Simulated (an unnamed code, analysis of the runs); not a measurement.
# Scatterers in a linear Rh chain, part 3 of 3

Aim: how strongly do single defects scatter electrons in this chain?

unnamed code; DFT PBE, plane waves, PAW; relaxation of a chain's period (the session's first sound run).

So far, conductance of the junction (G₀): step 5 (transmission between the leads, 14 atoms, defect HH set into the chain) 0.845; step 7 (transmission, 12 atoms, defect one atom moved sideways, not relaxed) 3.18; step 9 (transmission, 12 atoms, defect abrupt collinear domain wall) 4.00.

### Step 10. Conductance and thermopower from T(E), 12 atoms

This step: Landauer integrals over the computed T(E), interpolated linearly between its energies (analysis of the runs above).

This step gave:

| Property | Result |
| --- | --- |
| conductance at 300 K, interpolated from T(E) | 4.003 G₀ |
| thermopower at 300 K | 0.5319 μV/K |
| Lorenz number over L0 | 1.012 |
| spin polarisation of the transmission | -1.79e-5 % |

T(E) held rigid; rough near sharp steps of T(E). Table of conductance at 300 K by shift of the leads' level:

```tsv
shift of the leads' level (eV)	conductance at 300 K (G₀)
-1.65	3.00
-1.55	3.00
-1.45	3.00
-1.40	3.02
-1.30	3.65
-1.20	4.89
-1.10	5.00
-1.05	5.04
-0.95	5.60
-0.85	5.97
-0.75	6.00
-0.65	6.00
-0.60	6.00
-0.50	6.00
-0.40	6.00
-0.30	5.97
-0.20	5.47
-0.15	4.68
-0.05	4.02
0.05	4.00
0.15	4.00
0.20	4.00
0.30	4.00
0.40	4.00
0.50	4.00
0.60	4.00
0.65	4.00
0.75	4.00
0.85	3.99
0.95	3.95
1.05	3.55
1.10	3.16
1.20	2.91
1.30	2.03
1.40	1.05
1.45	1.01
1.55	1.00
1.65	1.000
```

T(E) held rigid; rough near sharp steps of T(E). The thermopower at 300 K by shift of the leads' level:

```tsv
shift of the leads' level (eV)	thermopower at 300 K (μV/K)
-1.65	0
-1.55	-0.0165
-1.40	-3.28
-1.30	-28.4
-1.20	-6.84
-1.10	-0.955
-0.95	-9.44
-0.85	-1.27
-0.75	-0.0834
-0.65	-0.00786
-0.50	0.0112
-0.40	0.121
-0.30	1.62
-0.15	21.8
-0.05	2.66
0.05	0.0960
0.15	0.00219
0.30	0.00345
0.40	0.00576
0.50	0.01000
0.65	0.0268
0.75	0.0631
0.85	0.250
0.95	2.26
1.10	12.7
1.20	7.70
1.30	53.4
1.40	18.9
1.55	0.129
1.65	0
```

The two levels move by half the bias each and T(E) is held rigid. Current from the zero-bias T(E) against bias:

```tsv
bias (V)	current from the zero-bias T(E) (μA)
0.000	0
0.100	31.0
0.200	62.3
0.300	94.7
0.400	130
0.500	168
0.600	206
0.700	245
0.800	283
0.900	322
1.000	361
1.100	400
1.200	438
1.300	477
1.400	516
1.500	554
1.600	593
1.700	632
1.800	670
1.900	708
2.000	744
```

The thermopower is 0.532 μV/K. The Lorenz ratio is 1.01, where the Wiedemann-Franz law gives 1. Moving the level by up to 0.1 eV either way gives 0.015 to 11 μV/K.

### Step 11. A repeat with changed settings

This step: DFT PBE, plane waves, PAW; transmission of a junction in a chain; changed: output.transmission.kpoints = [[0, 0]], output.transmission.kmesh = [4, 4], scf.max_iter = 50 (unnamed code).

System of this step: linear Rh chain, HH set into the chain. The cell holds 14 atoms: 12 Rh and 2 H. Cell: a = 7.500 Å, b = 7.500 Å, c = 28.425 Å, α = 90.0°, β = 90.0°, γ = 90.0°. Regions: held atoms, 7 atoms (7 Rh); free atoms, 7 atoms (5 Rh and 2 H). Vacuum lies along a and b. The structure's axis is c.

The input of the transmission run (HH set into the chain) is made doubtful on purpose. The ELF is not written this time.

Contents of input.yaml:

```yaml
crystal:
  lattice:
    - [7.5, 0.0, 0.0]
    - [0.0, 7.5, 0.0]
    - [0.0, 0.0, 28.4252922343]
  atoms:
    - { symbol: Rh, position: [0.5, 0.5, 0.0], spin: 0.27 }
    - { symbol: Rh, position: [0.5, 0.5, 0.078948154], spin: 0.27 }
    - { symbol: Rh, position: [0.5, 0.5, 0.157896308], spin: 0.27 }
    - { symbol: Rh, position: [0.5, 0.5, 0.236844462], spin: 0.27 }
    - { symbol: Rh, position: [0.5, 0.5, 0.3137254675], spin: 0.07 }
    - { symbol: Rh, position: [0.5, 0.5, 0.3885060217], spin: 0.13 }
    - { symbol: Rh, position: [0.5, 0.5, 0.4649437542], spin: 0.16 }
    - { symbol: Rh, position: [0.5, 0.5, 0.6125074862], spin: 0.1 }
    - { symbol: Rh, position: [0.5, 0.5, 0.6885569117], spin: 0.08 }
    - { symbol: Rh, position: [0.5, 0.5, 0.763155538], spin: 0.27 }
    - { symbol: Rh, position: [0.5, 0.5, 0.842103692], spin: 0.27 }
    - { symbol: Rh, position: [0.5, 0.5, 0.921051846], spin: 0.27 }
    - { symbol: H, position: [0.5, 0.5, 0.5241789133] }
    - { symbol: H, position: [0.5, 0.5, 0.5530220733] }
magnetization:
  spin_polarized: true
kpoints:
  mp_grid: { grid: [1, 1, 5] }
scf:
  occupations: { method: fermi_dirac, width: 0.05 }
  max_iter: 50
hamiltonian:
  xc: pbe
output:
  transmission:
    e_range: [-2, 2]
    de: 0.035
    kmesh: [4, 4]
    reduced_basis: true
    leads: [[11, 0]]
    kpoints: [[0, 0]]
  dos: { projected: true, e_range: [-4, 3] }
  write_potential: true
  write_density: true
  volumetric_format: npy
```

The run is started by

```sh
> dft run input.yaml --threads 4 --pin off --max-ram 8192MiB --backend cpu --events-out ev --progress --plain --runs-dir out
```

The job ended after 0.05 s (4 threads of Intel Xeon Platinum 8375C at 2.90GHz (Ice Lake), shared host; peak memory 0.098 GiB).

The input was rejected at the start.

The program's message: “Error: inconsistent input (output.transmission.kmesh, output.transmission.kpoints): both name the wavevectors across the current: give one”

The change that led to it: output.transmission.kpoints = [[0, 0]] and output.transmission.kmesh = [4, 4].

### Step 12. Results

```
conductance of the perfect wire                   : 4.74 G₀
conductance, HH set into the chain                : 0.845 G₀
thermopower, HH set into the chain                : -1.35 μV/K
conductance, one atom moved sideways, not relaxed : 3.18 G₀
thermopower, one atom moved sideways, not relaxed : 6.10 μV/K
conductance, abrupt collinear domain wall         : 4.00 G₀
thermopower, abrupt collinear domain wall         : 0.532 μV/K
```

What this shows: The lowest conductance comes with HH set into the chain (0.845 G₀) and the highest with abrupt collinear domain wall (4.00 G₀). With HH set into the chain, 20 % of the conductance of that run's own lead (4.21 G₀) is left, but 18 % of the perfect wire's own run (4.74 G₀): the two leads differ, so the share is not well defined. With one atom moved sideways, not relaxed, 71 % of the conductance of that run's own lead (4.47 G₀) is left. A plain interpolation of the computed T(E) gives 3.25 G₀ for that run; the program's 3.18 G₀ comes from its own average, which also places band edges between the computed energies. With abrupt collinear domain wall, 85 % of the conductance of that run's own lead (4.73 G₀) is left. Transport is coherent and elastic here: the atoms are frozen, so scattering by vibrations plays no part. The free region is short: held atoms still bear up to 0.8 eV/Å after a relaxation, and in that cell it isn't centred on the defect. No search over magnetic orders was made; another may lie lower. In 2 runs the program finds the step of the lead's Hamiltonian too large, so longer leads may change the transmission. For the perfect chain only parallel moments were started; its antiparallel and spiral orders were not tested. Conductances of a perfect chain off the multiples of half a G0 come from band edges within the thermal window; the square box also splits pairs of bands that an isolated chain keeps degenerate, which moves such edges. The lead's cell of one atom keeps the chain straight and evenly spaced; a zigzag or dimerised form may lie lower.

[Logs are printed without paths, hosts, clocks, repeated set-up lines and the standing remarks that a program may print on its own settings, such as how far it seeks lower states.]

[Hosts, paths, dates, database ids (printed as entryN), source tags and the programs' standing remarks are cut or masked in the printed files.]
